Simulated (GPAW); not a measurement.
# Quasiparticle gap of BiSb (puckered monolayer) in GPAW, part 2 of 2

Aim: the G0W0 gap of BiSb (puckered monolayer) on LDA, step by step.

GPAW 26.7.0; LDA and many-body steps on it, plane waves. Known limits of the many-body steps: not at the basis limit; model gap, bands may invert with spin-orbit coupling; no spin-orbit coupling.

So far. Step 3 (Ground state): The gap is indirect, with the least direct gap 0.08 eV higher. Step 4 (Empty states on the mesh, 4×4×1 mesh, 309 bands): On this mesh the gap is 0.301 eV. The earlier step found 0.219 eV, so this mesh misses an edge.

## (5) Screening and self-energy, 4×4×1 mesh, 139 bands, screening to 36 eV

G0W0 replaces the xc potential by the self-energy, built once from these orbitals. Only a window of levels is corrected, while the sums run over the empty bands that the input names.

This step: G0W0 on LDA, plane waves, PAW.

Input file run.py:

```python
import json
import numpy as np
from gpaw.mpi import world
from gpaw.response.g0w0 import G0W0

gw = G0W0('full.gpw',
    filename='gw',
    kpts=[0],
    bands=(28, 32),
    ecut=36,
    nbands=139,
    truncation='2D',
    integrate_gamma='sphere',
    q0_correction=True,
    frequencies={'type': 'nonlinear', 'domega0': 0.15, 'omega2': 15.0},
    eta=0.1,
    nblocksmax=True)
gw.calculate()
res = {mode: {k: v for k, v in r.items() if k != 'sigma_eskwn'}
       for mode, r in gw.all_results.items()}

if world.rank == 0:
    with open('result.json', 'w') as f:
        json.dump(res, f, default=lambda x: x.tolist())
```

The run is started by

```bash
> mpirun -n 8 gpaw python run.py
```

Numbers of over 12 decimals in the logs are rounded to 6 here.

The program printed:

```text
Using integrator: PointIntegrator
NonLinearFrequencyDescriptor(from 0.000 to 59.417 eV, 151 points)
Nonperiodic BCs:  [False False  True]
Using integrator: PointIntegrator
NonLinearFrequencyDescriptor(from 0.000 to 59.417 eV, 151 points)
Nonperiodic BCs:  [False False  True]
Applying analytical 2D correction to W:
    Evaluating Gamma point contribution to W on a 23x25x1 grid
  ___  _ _ _
 |   || | | |
 | | || | | |
 |__ ||_____|
 |___|

BZ k-points: Symmetries present (total): 4

  [... matrices ...]
16 k-points: 4 x 4 x 1 Monkhorst-Pack grid + [1/8,1/8,0.000000]
9 k-points in the irreducible part of the Brillouin zone
       k-points in crystal coordinates                weights
   0:     0.00000000    0.00000000    0.00000000          1/16
   1:     0.00000000    0.25000000    0.00000000          2/16
   2:     0.00000000    0.50000000    0.00000000          1/16
   3:     0.25000000    0.00000000    0.00000000          2/16
   4:     0.25000000    0.25000000    0.00000000          4/16
   5:     0.25000000    0.50000000    0.00000000          2/16
   6:     0.50000000    0.00000000    0.00000000          1/16
   7:     0.50000000    0.25000000    0.00000000          2/16
   8:     0.50000000    0.50000000    0.00000000          1/16

Distributing spins, k-points and bands (1 x 1 x 4) over 1 process
Number of blocks: 8

Quasi particle states:
k-points (IBZ indices): [0]
Band range: (28, 32)
  [... matrices ...]
Computational parameters:
Plane wave cut-off: 36 eV
Number of bands: 139
Coulomb cutoff: 2D
Broadening: 0.1 eV

fxc modes: GW
Kernel: RPA
Using full-frequency real axis integration
Summing all q:

Calculating screened Coulomb potential
2D Coulomb truncation
NonLinearFrequencyDescriptor(from 0.000 to 59.417 eV, 151 points)
Removing empty qpoint cache files...

Calculating chi0 body with:
    Ground state adapter containing:
    Number of spins: 1
    Number of kpoints: 16
    Number of irreducible kpoints: 9
    Number of completely occupied states: 30
    Number of partially occupied states: 30
    Occupied states memory: 18.45703125 M / cpu

    Linear response parametrization:
    q_c: [0.0, 0.0, 0.0]
    Number of frequency points: 151
    Planewave cutoff: 36.0
    Number of bands: 139
    Number of planewaves: 141
    Broadening (eta): 0.1
    comm.size: 8
    kncomm.size: 1
    blockcomm.size: 8

    Memory estimate of potentially large arrays:
        chi0_wGG: 5.725920 M / cpu
Integrating chi0 body.

Symmetries of q_c:
    Direct symmetries (Uq -> q): 4
    Indirect symmetries (TUq -> q): 0
In total 4 allowed symmetries.

  [... matrices ...]
9 groups of equivalent kpoints. 43.75% reduction.

Integral kind: spectral function
Integrating chi0 head and wings.

Symmetries of q_c:
    Direct symmetries (Uq -> q): 4
    Indirect symmetries (TUq -> q): 0
In total 4 allowed symmetries.

  [... matrices ...]
9 groups of equivalent kpoints. 43.75% reduction.

Integral kind: spectral function wings

Calculating chi0 body with:
    Ground state adapter containing:
    Number of spins: 1
    Number of kpoints: 16
    Number of irreducible kpoints: 9
    Number of completely occupied states: 30
    Number of partially occupied states: 30
    Occupied states memory: 18.45703125 M / cpu

    Linear response parametrization:
[... the further q-points ...]

Results:
f:      Occupation numbers
eps:     KS-eigenvalues [eV]
vxc:     KS vxc [eV]
exx:     Exact exchange [eV]
sigma:   Self-energies [eV]
dsigma:  Self-energy derivatives
Z:       Renormalization factors
qp:      QP-energies [eV]

k-point 0 (0): (0.000, 0.000, 0.000)                GW
band       f     eps     vxc     exx   sigma  dsigma       Z      qp
                                                                   GW
  28   1.000  -0.911 -13.356 -14.547   1.600  -0.476   0.678  -0.634
  29   1.000   0.499 -13.973 -14.715   1.188  -0.450   0.690   0.806
  30   0.000   0.800 -10.165  -6.806  -2.447  -0.416   0.706   1.443
  31   0.000   2.757 -10.745  -6.872  -3.105  -0.423   0.703   3.297
```

Wall time 52 s (8 MPI ranks of Arm Neoverse V2, shared host); peak memory 3.1 GiB; 6.7 min of CPU time.

This step gave:

| Property | Result |
| --- | --- |
| G0W0 gap on the points computed | 0.6370 eV |
| least direct G0W0 gap on the computed points | 0.6370 eV |
| Z at the valence top | 0.6896 |
| Z at the conduction bottom | 0.7062 |
| starting gap on the mesh | 0.3008 eV |
| k of the valence top | 0, 0, 0 |
| k of the conduction bottom | 0, 0, 0 |

The gap on the mesh goes from 0.30 eV to 0.64 eV, a correction of +0.34 eV. The start differs from the 0.22 eV found before because the two sample other k points.

Limits: finite bands, cutoff and mesh; model gap, bands may invert with spin-orbit coupling; no spin-orbit coupling. v1 is the top filled band, c1 the lowest empty one. The levels before and after the correction (eV, zero at the valence-band top of each column):

|  | conduction bottom | valence top |
| --- | --- | --- |
| Kohn-Sham | 0.30 | 0.00 |
| G0W0 | 0.64 | 0.00 |

|  | level | energy (eV) |
| --- | --- | --- |
| Kohn-Sham | Γ v2 | -1.410 |
| Kohn-Sham | Γ v1 | 0.000 |
| Kohn-Sham | Γ c1 | 0.301 |
| Kohn-Sham | Γ c2 | 2.258 |
| G0W0 | Γ v2 | -1.440 |
| G0W0 | Γ v1 | 0.000 |
| G0W0 | Γ c1 | 0.637 |
| G0W0 | Γ c2 | 2.491 |

## (6) Where the time went

Times are wall times on 8 MPI ranks of Arm Neoverse V2, shared host, good to a factor of about two.

| step | time | share | memory (GiB) |
| --- | --- | --- | --- |
| relaxation | 6.5 min | 62 % | 3.4 |
| ground state | 31 s | 5 % | 1.5 |
| empty states on the mesh | 2.6 min | 25 % | 1.9 |
| screening and self-energy | 52 s | 8 % | 3.1 |

## (7) Results

| Property | Result |
| --- | --- |
| LDA gap | 0.22 eV, indirect |
| G0W0 gap on the mesh | 0.64 eV |
| G0W0 gap over the zone (rigid shift) | 0.56 eV |
| GW settings | 4×4×1 mesh, 139 bands, screening to 36 eV, full frequency, Hilbert transform |
| known limits | not at the basis limit; model gap, bands may invert with spin-orbit coupling; no spin-orbit coupling |

G0W0 moves the gap on the mesh from 0.30 eV to 0.64 eV (+0.34 eV), with Z of 0.69 and 0.71 at the edges. The mesh misses the band edges by 0.08 eV in all; a rigid shift gives 0.56 eV for the zone. Only 1 of the mesh's irreducible points was corrected, so a valley elsewhere could overtake. The dearest step here is «relaxation». Bands and cutoff are finite, so the gap is not at the basis limit. The miss can reach some tenths of an eV and take either sign; the mesh is an error of its own. These stock PAW sets were not made for GW. In the G0W0 run levels were corrected at 1 k point alone, so a gap called «on the mesh» is the least over those, and an edge elsewhere would be missed. A denser mesh or path gives a starting gap of 0.22 eV: the GW mesh misses a band edge, so its gaps are not the fundamental one. Mesh or cutoff lie under what a gap needs, so these runs test behaviour and cost; their gaps are not to be quoted. Where an edge is built on 6p states of lead, bismuth or thallium, scalar-relativistic gaps usually stand too wide, by a few tenths to over one eV. With atoms this heavy and so narrow a gap, spin-orbit coupling can invert the bands. These scalar-relativistic gaps are then model values, not to be set against experiment, and a spin-orbit change taken from DFT can't simply be added.

[Paths, hosts, dates, memory and timing lines, banners, echoed tables and standing remarks are left out of the program output.]

[Logs are printed without paths, hosts, clocks, repeated set-up lines and the standing remarks that a program may print on its own settings, such as how far it seeks lower states.]

[Runs of the session that timed out or met a known fault of the program may be left out.]

[Hosts, paths, dates, database ids (printed as entryN), source tags and the programs' standing remarks are cut or masked in the printed files.]
